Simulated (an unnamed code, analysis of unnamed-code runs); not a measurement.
**A hop of K in K3BrCl2 (P-3m1), charge −1**

Aim: the barrier of one jump in K3BrCl2 (P-3m1) at charge −1: V_K hop (4.4 Å). The model is a cell of 54 host atoms with 1 K taken out; K is the atom that moves.

Main program and level: unnamed code; plane-wave PAW DFT, PBEsol; nudged elastic band between two relaxed defect structures at fixed charge in a uniform background.

## 1. Starting point

The cell holds 53 atoms: 26 K, 9 Br and 18 Cl. Its edges and angles: a = 13.448 Å, b = 13.448 Å, c = 11.001 Å, α = 90.0°, β = 90.0°, γ = 120.0°. It derives from K3BrCl2 (space group P-3m1). Nearest the centre at fractional (0.722, 0.611, 0.339): K44 at 2.20 Å, Cl53 at 2.24 Å, Cl30 at 2.24 Å, Cl47 at 3.78 Å, K13 at 3.86 Å, K49 at 3.86 Å, K43 at 3.86 Å, K26 at 3.86 Å. The cell carries charge −1.

The cell's shortest repeat is 11.0 Å.

## 2. Relaxation of the start point, charge −1

The ends come first: from an unrelaxed start the top is counted from too high an energy, and the barrier comes out too low. Small random displacements break the symmetry of the ideal sites, so that the defect can distort if it gains by it. The charge of −1 is set by the electron count, and a uniform background keeps the cell neutral.

File qm1.start/input.yaml:

```yaml
crystal:
  lattice:
    - [13.44809205, 9.0e-08, 0.0]
    - [-6.7240461, 11.64638931, 0.0]
    - [0.0, 0.0, 11.00082975]
  atoms:
    - { symbol: K, position: [0.0, 0.0, 0.5] }
    - { symbol: K, position: [0.11111111, 0.22222222, 0.17740115] }
    - { symbol: K, position: [0.22222222, 0.11111111, 0.82259885] }
    - { symbol: Br, position: [0.0, 0.0, 0.0] }
    - { symbol: Cl, position: [0.11111111, 0.22222222, 0.66140328] }
    - { symbol: Cl, position: [0.22222222, 0.11111111, 0.33859672] }
    - { symbol: K, position: [0.0, 0.33333333, 0.5] }
    - { symbol: K, position: [0.11111111, 0.55555556, 0.17740115] }
    - { symbol: K, position: [0.22222222, 0.44444444, 0.82259885] }
    - { symbol: Br, position: [0.0, 0.33333333, 0.0] }
    - { symbol: Cl, position: [0.11111111, 0.55555556, 0.66140328] }
    - { symbol: Cl, position: [0.22222222, 0.44444444, 0.33859672] }
    - { symbol: K, position: [0.0, 0.66666667, 0.5] }
    - { symbol: K, position: [0.11111111, 0.88888889, 0.17740115] }
    - { symbol: K, position: [0.22222222, 0.77777778, 0.82259885] }
    - { symbol: Br, position: [0.0, 0.66666667, 0.0] }
    - { symbol: Cl, position: [0.11111111, 0.88888889, 0.66140328] }
    - { symbol: Cl, position: [0.22222222, 0.77777778, 0.33859672] }
    - { symbol: K, position: [0.33333333, 0.0, 0.5] }
    - { symbol: K, position: [0.44444444, 0.22222222, 0.17740115] }
    - { symbol: K, position: [0.55555556, 0.11111111, 0.82259885] }
    - { symbol: Br, position: [0.33333333, 0.0, 0.0] }
    - { symbol: Cl, position: [0.44444444, 0.22222222, 0.66140328] }
    - { symbol: Cl, position: [0.55555556, 0.11111111, 0.33859672] }
    - { symbol: K, position: [0.33333333, 0.33333333, 0.5] }
    - { symbol: K, position: [0.44444444, 0.55555556, 0.17740115] }
    - { symbol: K, position: [0.55555556, 0.44444444, 0.82259885] }
    - { symbol: Br, position: [0.33333333, 0.33333333, 0.0] }
    - { symbol: Cl, position: [0.44444444, 0.55555556, 0.66140328] }
    - { symbol: Cl, position: [0.55555556, 0.44444444, 0.33859672] }
    - { symbol: K, position: [0.33333333, 0.66666667, 0.5] }
    - { symbol: K, position: [0.44444444, 0.88888889, 0.17740115] }
    - { symbol: K, position: [0.55555556, 0.77777778, 0.82259885] }
    - { symbol: Br, position: [0.33333333, 0.66666667, 0.0] }
    - { symbol: Cl, position: [0.44444444, 0.88888889, 0.66140328] }
    - { symbol: Cl, position: [0.55555556, 0.77777778, 0.33859672] }
    - { symbol: K, position: [0.66666667, 0.0, 0.5] }
    - { symbol: K, position: [0.77777778, 0.22222222, 0.17740115] }
    - { symbol: K, position: [0.88888889, 0.11111111, 0.82259885] }
    - { symbol: Br, position: [0.66666667, 0.0, 0.0] }
    - { symbol: Cl, position: [0.77777778, 0.22222222, 0.66140328] }
    - { symbol: Cl, position: [0.88888889, 0.11111111, 0.33859672] }
    - { symbol: K, position: [0.66666667, 0.33333333, 0.5] }
    - { symbol: K, position: [0.77777778, 0.55555556, 0.17740115] }
    - { symbol: K, position: [0.88888889, 0.44444444, 0.82259885] }
    - { symbol: Br, position: [0.66666667, 0.33333333, 0.0] }
    - { symbol: Cl, position: [0.77777778, 0.55555556, 0.66140328] }
    - { symbol: Cl, position: [0.88888889, 0.44444444, 0.33859672] }
    - { symbol: K, position: [0.77777778, 0.88888889, 0.17740115] }
    - { symbol: K, position: [0.88888889, 0.77777778, 0.82259885] }
    - { symbol: Br, position: [0.66666667, 0.66666667, 0.0] }
    - { symbol: Cl, position: [0.77777778, 0.88888889, 0.66140328] }
    - { symbol: Cl, position: [0.88888889, 0.77777778, 0.33859672] }
total_charge: -1
basis:
  ecutwfc: 420
  xc_grid: 2
hamiltonian:
  xc: pbesol
kpoints:
  mp_grid: { grid: [1, 1, 1], shift: [0.25, 0.25, 0.25] }
scf:
  occupations: { method: fixed }
  max_iter: 120
output:
  forces: true
relax:
  f_tol: 0.02
  max_steps: 70
  random_displacement: { amplitude: 0.03, seed: 1220 }
```

On the command line:

```
> dft run input.yaml --threads 32 --pin off --max-ram 84787MiB --backend cuda --events-out ev --progress --plain --runs-dir out --max-vram 78GiB
```

Numbers of over 12 decimals in the logs are rounded to 6 here.

The program printed:

```text
[...]
Engine: dft, aarch64-unknown-linux-gnu
[...]
Pseudopotential: K, paw, valence charge 9, recommended cutoff 420 eV (normal), K.paw
Pseudopotential: Br, paw, valence charge 7, recommended cutoff 420 eV (normal), Br.paw
Pseudopotential: Cl, paw, valence charge 7, recommended cutoff 420 eV (normal), Cl.paw
Functional definition: PBEsol
[...]
Crystal: 53 atoms, lattice volume = 1722.969 Å³
Basis set: ecut = 420 eV, 33637 PW (Γ), exchange–correlation on 180×180×150 points (8 copies of the dense FFT grid, shifted against one another)
Bands: 265, of which v1, the nominal top of the filled ones, is band 212 counted from 1 (211 counted from 0)
[...]
k-points: 1
[...]
SCF 1 converged in 6 iterations: F = -83234.616679 eV  dr2 = 1.29e-6
[...]
relax step   1: F+E_penalty+E_count = -83234.61667929 eV  Δ(F+E_penalty+E_count) = +0.000e0 eV  max|allowed force component| = 3.533e-1 eV/Å  Δτ_max = 0.0000 Å  (6 SCF iters, dr2 threshold 1.00e-5 eV, [...]
[...]
SCF iter   1: F=—  HF=-83235.245434 eV  |F-HF|=—  |Δ(HF+E_count)|=         —  Δρ=5.26e-3  dr2=7.92e-1  ethr=1.79e-4  ⟨swp⟩=4.0  Hψ=751  notcnv=0  defer=50
[...]
SCF iter   2: F=—  HF=-83235.003238 eV  |F-HF|=—  |Δ(HF+E_count)|=   2.42e-1  Δρ=1.60e-3  dr2=4.94e-2  ethr=1.79e-4  ⟨swp⟩=2.0  Hψ=355  notcnv=0  defer=51
[...]
SCF 3 converged in 6 iterations: F = -83235.008797 eV  dr2 = 9.82e-8
[...]
relax step   3: F+E_penalty+E_count = -83235.00879727 eV  Δ(F+E_penalty+E_count) = -1.374e-2 eV  max|allowed force component| = 1.906e-2 eV/Å  Δτ_max = 0.0257 Å  (6 SCF iters, accepted)
SCF converged after 6 iterations
[...]
--- Relaxed structure (3 steps of the walk, 3 accepted, 0 SCFs on fresh bases) ---
[...]
```

Run time: 1.9 s. Hardware: 1 × NVIDIA GB200 with 32 threads of Arm Neoverse V2, shared host; peak memory 1.3 GiB.

Step by step:

| step | energy less that of the first step (eV) | largest force component (eV/Å) |
| --- | --- | --- |
| 1 | 0.0000 | 0.3533 |
| 2 | -0.3784 | 0.0652 |
| 3 | -0.3921 | 0.0191 |

The atoms that moved most (Å, from the sites as typed, ahead of the random displacement):

```csv
atom,dx,dy,dz,length
Cl29,-0.150,-0.081,0.110,0.203
Cl36,-0.150,0.083,-0.108,0.203
Cl53,0.148,0.088,-0.107,0.202
Cl47,0.151,-0.081,0.106,0.202
Cl52,0.001,0.172,0.105,0.201
Cl30,0.006,-0.171,-0.105,0.201
K27,-0.004,0.062,-0.068,0.092
K44,-0.055,0.031,0.068,0.092
```

Neighbours of K44 at the end:

```
atom  distance (Å)
Cl30         3.092
Cl53         3.097
Cl48         3.164
Br51         3.231
Br16         3.302
Br46         3.306
 K13         4.318
 K43         4.319
 K49         4.377
```

This step gave:

```yaml
free_energy: -83235.0088 eV
r_m_s_move_of_the_farther_half_of_the_atoms: 0.03667 Å
largest_move_from_the_ideal_geometry_of_this_structure_a_common_shift_of_the_far_atoms_taken_out: 0.2044 Å
```

The relaxation gained 0.392 eV and ended with a largest force component of 0.019 eV/Å.

## 3. Relaxation of the end point, charge −1

The end point is relaxed in the same cell and settings, so that the two energies compare. Atoms more than 3.2 Å from the middle of the hop start where the first relaxation left them, the nearer ones on or close to their ideal places, with small random displacements.

File qm1.end/input.yaml:

```yaml
crystal:
  lattice:
    - [13.44809205, 9.0e-08, 0.0]
    - [-6.7240461, 11.64638931, 0.0]
    - [0.0, 0.0, 11.00082975]
  atoms:
    - { symbol: K, position: [-0.00508824, -0.00571707, 0.50033931] }
    - { symbol: K, position: [0.11210556, 0.22081235, 0.17908167] }
[... 10 atom lines left out ...]
    - { symbol: K, position: [-0.00581403, 0.66611542, 0.50031848] }
[... 12 atom lines left out ...]
    - { symbol: K, position: [0.44912413, 0.55800459, 0.18352448] }
[... 3 atom lines left out ...]
    - { symbol: Cl, position: [0.55555556, 0.44444444, 0.33859672] }
[... 5 atom lines left out ...]
    - { symbol: Cl, position: [0.54791822, 0.7848953, 0.32903897] }
[... 6 atom lines left out ...]
    - { symbol: K, position: [0.66692617, 0.33895436, 0.5003595] }
    - { symbol: K, position: [0.666667, 0.666667, 0.5] }
[... 2 atom lines left out ...]
    - { symbol: Cl, position: [0.78551929, 0.54860896, 0.67127045] }
    - { symbol: Cl, position: [0.88953361, 0.44338255, 0.33787192] }
    - { symbol: K, position: [0.77557934, 0.88396158, 0.18406761] }
[... 1 atom line left out ...]
    - { symbol: Br, position: [0.66676647, 0.66655801, 0.0001741] }
[... 1 atom line left out ...]
    - { symbol: Cl, position: [0.88888889, 0.77777778, 0.33859672] }
total_charge: -1
basis:
  ecutwfc: 420
  xc_grid: 2
hamiltonian:
  xc: pbesol
kpoints:
  mp_grid: { grid: [1, 1, 1], shift: [0.25, 0.25, 0.25] }
scf:
  occupations: { method: fixed }
  max_iter: 120
output:
  forces: true
relax:
  f_tol: 0.02
  max_steps: 70
  random_displacement: { amplitude: 0.01, seed: 1220 }
```

The program printed:

```text
[...]
Crystal: 53 atoms, lattice volume = 1722.969 Å³
Basis set: ecut = 420 eV, 33637 PW (Γ), exchange–correlation on 180×180×150 points (8 copies of the dense FFT grid, shifted against one another)
Bands: 265, of which v1, the nominal top of the filled ones, is band 212 counted from 1 (211 counted from 0)
[...]
k-points: 1
[...]
SCF 1 converged in 6 iterations: F = -83234.461425 eV  dr2 = 1.07e-6
[...]
relax step   1: F+E_penalty+E_count = -83234.46142481 eV  Δ(F+E_penalty+E_count) = +0.000e0 eV  max|allowed force component| = 3.541e-1 eV/Å  Δτ_max = 0.0000 Å  (6 SCF iters, dr2 threshold 1.00e-5 eV, [...]
[...]
SCF 4 converged in 6 iterations: F = -83234.956781 eV  dr2 = 4.02e-9
relax step   4: F+E_penalty+E_count = -83234.95678088 eV  Δ(F+E_penalty+E_count) = -3.734e-3 eV  max|allowed force component| = 4.846e-3 eV/Å  Δτ_max = 0.0225 Å  (6 SCF iters, accepted)
SCF converged after 6 iterations
[...]
--- Relaxed structure (4 steps of the walk, 4 accepted, 0 SCFs on fresh bases) ---
[...]
```

Wall time 2.8 s (1 × NVIDIA GB200 with 32 threads); peak memory 1.4 GiB; 9.5 s of CPU time.

Step by step:

| step | energy less that of the first step (eV) | largest force component (eV/Å) |
| --- | --- | --- |
| 1 | 0.0000 | 0.3541 |
| 2 | -0.4602 | 0.0976 |
| 3 | -0.4916 | 0.0407 |
| 4 | -0.4954 | 0.0048 |

The atoms that moved most (Å, from the sites as typed, ahead of the random displacement):

```
atom      dx      dy      dz  length
Cl30  -0.149  -0.084   0.127   0.213
Cl53  -0.002   0.170   0.127   0.212
Cl47  -0.152   0.082  -0.115   0.208
Cl48   0.128  -0.072   0.134   0.199
Cl36   0.141  -0.078   0.114   0.198
Cl29   0.133   0.087  -0.111   0.194
Cl52  -0.015  -0.159  -0.105   0.192
Br16   0.081   0.052  -0.095   0.136
```

Neighbours of K44 at the end:

| atom | distance (Å) |
| --- | --- |
| Cl53 | 3.088 |
| Cl30 | 3.089 |
| Cl47 | 3.130 |
| Cl36 | 3.148 |
| Cl29 | 3.210 |
| Cl52 | 3.210 |
| K49 | 4.307 |
| K26 | 4.307 |

Numbers from this step:

```
free energy                                                                                       : -83234.9568 eV
r.m.s. move of the farther half of the atoms                                                      : 0.02915 Å
largest move from the ideal geometry of this structure, a common shift of the far atoms taken out : 0.2126 Å
```

The relaxation gained 0.495 eV and ended with a largest force component of 0.0049 eV/Å. The end lies 0.052 eV above the start.

## 4. Nudged elastic band, charge −1

5 movable images are laid between the ends on a pair-potential path, which keeps atoms from colliding in the first guess. Each image feels the true force across the path and a spring force along it. The highest image is set to climb to the top of the path.

This step: plane-wave PAW DFT, PBEsol; nudged elastic band between two relaxed defect structures at fixed charge in a uniform background.

File qm1.neb/input.yaml:

```yaml
crystal:
  lattice:
    - [13.44809205, 9.0e-08, 0.0]
    - [-6.7240461, 11.64638931, 0.0]
    - [0.0, 0.0, 11.00082975]
  atoms:
    - { symbol: K, position: [-0.00496821, -0.00574475, 0.50015606] }
    - { symbol: K, position: [0.11222558, 0.22078467, 0.17889842] }
    - { symbol: K, position: [0.22102371, 0.11220513, 0.82068686] }
    - { symbol: Br, position: [-0.0003661, -0.00044911, 0.00017394] }
    - { symbol: Cl, position: [0.11127036, 0.22240777, 0.65958309] }
    - { symbol: Cl, position: [0.22222797, 0.11094777, 0.3412022] }
    - { symbol: K, position: [-0.00010899, 0.33299619, 0.49941387] }
    - { symbol: K, position: [0.11226871, 0.55770619, 0.17959111] }
    - { symbol: K, position: [0.21887127, 0.44297885, 0.82510101] }
    - { symbol: Br, position: [0.00017956, 0.33298179, 0.00538904] }
    - { symbol: Cl, position: [0.11102285, 0.55526551, 0.65940027] }
    - { symbol: Cl, position: [0.22065393, 0.44364129, 0.33786009] }
    - { symbol: K, position: [-0.00569401, 0.66608774, 0.50013523] }
    - { symbol: K, position: [0.11496552, 0.89073691, 0.17512121] }
    - { symbol: K, position: [0.22153279, 0.77562516, 0.82137676] }
    - { symbol: Br, position: [-8.19e-05, 0.66641457, 0.0006882] }
    - { symbol: Cl, position: [0.1124441, 0.88968812, 0.66307895] }
    - { symbol: Cl, position: [0.22249499, 0.77792725, 0.34088383] }
    - { symbol: K, position: [0.33381401, 0.00017481, 0.50104207] }
    - { symbol: K, position: [0.44296165, 0.21864576, 0.17491094] }
    - { symbol: K, position: [0.55815195, 0.11255388, 0.82073051] }
    - { symbol: Br, position: [0.33355173, 0.00029874, -0.00554397] }
    - { symbol: Cl, position: [0.44362053, 0.22069355, 0.66232023] }
    - { symbol: Cl, position: [0.55482587, 0.11046771, 0.34006632] }
    - { symbol: K, position: [0.33878287, 0.33858608, 0.49978282] }
    - { symbol: K, position: [0.44924415, 0.55797691, 0.18334123] }
    - { symbol: K, position: [0.55806923, 0.44977538, 0.81645824] }
    - { symbol: Br, position: [0.33397196, 0.33368147, 0.00052885] }
    - { symbol: Cl, position: [0.42994909, 0.54859268, 0.67147381] }
    - { symbol: Cl, position: [0.54875788, 0.42973691, 0.32907093] }
    - { symbol: K, position: [0.33850689, 0.66651629, 0.49999168] }
    - { symbol: K, position: [0.44272677, 0.89074967, 0.17517292] }
    - { symbol: K, position: [0.558606, 0.77576828, 0.81614556] }
    - { symbol: Br, position: [0.33354572, 0.66638561, 0.00032081] }
    - { symbol: Cl, position: [0.44389837, 0.88985529, 0.66219306] }
    - { symbol: Cl, position: [0.54803824, 0.78486762, 0.32885572] }
    - { symbol: K, position: [0.66668866, -0.00626808, 0.49942022] }
    - { symbol: K, position: [0.77554212, 0.22106473, 0.17871956] }
    - { symbol: K, position: [0.8908505, 0.11480484, 0.82487623] }
    - { symbol: Br, position: [0.66638877, -0.00064287, -0.00061153] }
    - { symbol: Cl, position: [0.77836296, 0.22295308, 0.65918523] }
    - { symbol: Cl, position: [0.88914433, 0.11198819, 0.33730027] }
    - { symbol: K, position: [0.66704619, 0.33892668, 0.50017625] }
    - { symbol: K, position: [0.77517564, 0.55822239, 0.18357676] }
    - { symbol: K, position: [0.89092039, 0.44292934, 0.82545075] }
    - { symbol: Br, position: [0.66706486, 0.33376393, -0.00035684] }
    - { symbol: Cl, position: [0.78563932, 0.54858128, 0.6710872] }
    - { symbol: Cl, position: [0.88965363, 0.44335487, 0.33768867] }
    - { symbol: K, position: [0.77569936, 0.8839339, 0.18388437] }
    - { symbol: K, position: [0.88416818, 0.77545125, 0.81623318] }
    - { symbol: Br, position: [0.66688649, 0.66653033, -9.15e-06] }
    - { symbol: Cl, position: [0.78531074, 0.90360984, 0.67099361] }
    - { symbol: Cl, position: [0.90377066, 0.78529424, 0.32892812] }
total_charge: -1
basis:
  ecutwfc: 420
  xc_grid: 2
hamiltonian:
  xc: pbesol
kpoints:
  mp_grid: { grid: [1, 1, 1], shift: [0.25, 0.25, 0.25] }
scf:
  occupations: { method: fixed }
  max_iter: 120
output:
  forces: true
neb:
  images: 5
  f_tol: 0.04
  climbing: true
  initial_path: idpp
  max_iterations: 45
  order_check: true
  final_atoms:
    - { symbol: K, position: [0.00206279, 0.00373581, 0.50288847] }
    - { symbol: K, position: [0.11115957, 0.22226657, 0.17767077] }
[... 10 atom lines left out ...]
    - { symbol: K, position: [-0.00452986, 0.66431027, 0.49305255] }
[... 12 atom lines left out ...]
    - { symbol: K, position: [0.45093738, 0.55486353, 0.17683466] }
[... 3 atom lines left out ...]
    - { symbol: Cl, position: [0.54110761, 0.43717381, 0.34925497] }
[... 5 atom lines left out ...]
    - { symbol: Cl, position: [0.55529546, 0.77811048, 0.33853832] }
[... 6 atom lines left out ...]
    - { symbol: K, position: [0.66902448, 0.33786597, 0.49312164] }
    - { symbol: K, position: [0.66909576, 0.66438982, 0.49301911] }
[... 2 atom lines left out ...]
    - { symbol: Cl, position: [0.77790671, 0.55552017, 0.65994673] }
    - { symbol: Cl, position: [0.896208, 0.43712764, 0.34918467] }
    - { symbol: K, position: [0.77859905, 0.88253905, 0.1768931] }
[... 1 atom line left out ...]
    - { symbol: Br, position: [0.66277368, 0.67072113, -0.00858962] }
[... 1 atom line left out ...]
    - { symbol: Cl, position: [0.89625201, 0.79229397, 0.3492596] }
```

The program printed:

```text
Warning: neb: disabling space-group detection — the band's intermediate images generally break the endpoint symmetry, so the full k-mesh is solved, and no spatial operation symmetrises the density, ex [...]
[...]
Crystal: 53 atoms, lattice volume = 1722.969 Å³
Basis set: ecut = 420 eV, 33637 PW (Γ), exchange–correlation on 180×180×150 points (8 copies of the dense FFT grid, shifted against one another)
Bands: 265, of which v1, the nominal top of the filled ones, is band 212 counted from 1 (211 counted from 0)
[...]
k-points: 1
[...]
SCF iter   1: F=—  HF=-83235.182573 eV  |F-HF|=—  |Δ(HF+E_count)|=         —  Δρ=4.50e-3  dr2=4.56e-1  ethr=1.77e-3  ⟨swp⟩=5.0  Hψ=888  notcnv=0  defer=50
[...]
SCF iter   2: F=—  HF=-83235.024183 eV  |F-HF|=—  |Δ(HF+E_count)|=   1.58e-1  Δρ=1.60e-3  dr2=6.22e-2  ethr=1.07e-4  ⟨swp⟩=5.0  Hψ=499  notcnv=0  defer=51
[...]
SCF iter   7: F=-83235.008797 eV  HF=-83235.008797 eV  |F-HF|=1.37e-7  |Δ(HF+E_count)|=   1.17e-6  Δρ=2.08e-6  dr2=8.28e-8  ethr=2.36e-11  ⟨swp⟩=5.0  Hψ=902  notcnv=0
SCF 1 converged in 7 iterations: F = -83235.008797 eV  dr2 = 8.28e-8
[...]
SCF 9 converged in 7 iterations: F = -83234.490557 eV  dr2 = 2.06e-8
[...]
SCF 12 converged in 7 iterations: F = -83234.785223 eV  dr2 = 9.52e-9
[...]
SCF 51 converged in 7 iterations: F = -83234.908377 eV  dr2 = 1.78e-8
[...]
```

Wall time 22 s (1 × NVIDIA GB200 with 32 threads); peak memory 2.2 GiB; 78 s of CPU time.

In the SCF lines HF is the Harris–Foulkes energy and dr2 the Hartree energy of the density residual, in eV; the loop may stop once dr2 is under the threshold and the program's other checks hold. Hψ counts applications of the Hamiltonian.

Images along the path:

```
image  path (Å)  energy (eV)     K44: x, y, z (Å)
    0     0.000       0.0000  6.671, 6.501, 2.019
    1     0.824       0.1630  6.358, 6.683, 2.484
    2     1.647       0.4810  5.945, 6.925, 3.040
    3     2.471       0.6440  5.478, 7.195, 3.626
    4     3.287       0.4930  5.142, 7.389, 4.314
    5     4.102       0.2090  4.821, 7.571, 4.935
    6     4.918       0.0520  4.531, 7.738, 5.424
```

Numbers from this step:

| Property | Result |
| --- | --- |
| free energy | -83234.3648 eV |
| barrier forward | 0.6440 eV |
| barrier backward | 0.5920 eV |
| end less start | 0.05202 eV |
| hop length | 4.207 Å |

Track of the atom that was set to move:

```
image  x (Å)  y (Å)  z (Å)  nearest neighbour  distance (Å)
    0  6.671  6.501  2.019                 Cl         3.092
    1  6.358  6.683  2.484                 Cl         2.984
    2  5.945  6.925   3.04                 Cl          2.86
    3  5.478  7.195  3.626                 Cl         2.823
    4  5.142  7.389  4.314                 Cl         2.859
    5  4.821  7.571  4.935                 Cl         2.976
    6  4.531  7.738  5.424                 Cl         3.088
```

The band met its tolerance of 0.04 eV/Å after 4 iterations, with image 3 on top (the start counts as 0). K44, which moves farthest between the ends, has 3 Cl at 3.09 to 3.16 Å and 3 Br at 3.23 to 3.31 Å nearest at the start and 2 Cl at 2.82 Å at the top.

(Part 1 of 3 ends here.)

[Logs are printed without paths, hosts, clocks, repeated set-up lines and the standing remarks that a program may print on its own settings, such as how far it seeks lower states.]

[Hosts, paths, dates, database ids (printed as entryN), source tags and the programs' standing remarks are cut or masked in the printed files.]
